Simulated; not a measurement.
TiSi (model cell, started as zinc blende), space group F-43m: vibrational modes at Γ.

Method: DFT PBEsol, scalar-relativistic, plane waves, PAW. Run with cutoff 420 eV, 12×12×12 k-mesh, Gaussian occupations, smearing width 0.1 eV. With no gap, or one that is small against the smearing, the frequencies hang on the k mesh and the smearing, most of all near Kohn anomalies. The starting cell was built on a prototype and not taken from a measurement, so the phase need not exist.

Without the LO-TO term. Patterns of degenerate modes are one choice out of their space. The modes at Γ (shares of kinetic energy by element, %):

```tsv
mode	frequency (cm⁻¹)	symmetry	Ti %	Si %
1	0.0	acoustic	63	37
2	0.0	acoustic	63	37
3	0.0	acoustic	63	37
4	324.1	T2	37	63
5	324.1	T2	37	63
6	324.1	T2	37	63
```

Displacements in mode 6 (324.1 cm⁻¹), the largest set to 1:
```
Ti1  0.00 -0.59  0.00
Si2  0.00  1.00  0.00
```

Q: What does this show?

The highest mode in this list at Γ, 324.1 cm⁻¹, has its largest share on Si (63 % of the kinetic energy). 2 atoms give 6 modes, of which three are translations at zero and 3 are optical. In the optical mode the centre of mass rests, so Si takes the share M(Ti)/(M(Si) + M(Ti)) = 63 % of the kinetic energy.

The run (DFPT phonons, PBEsol, TiSi, 2 atoms, k-mesh 12×12×12, cutoff 420 eV) took 6.6 s on 4 threads of Arm Neoverse V2, shared host.

[Logs are printed without paths, hosts, clocks, repeated set-up lines and the standing remarks that a program may print on its own settings, such as how far it seeks lower states.]

[Hosts, paths, dates, database ids (printed as entryN), source tags and the programs' standing remarks are cut or masked in the printed files.]
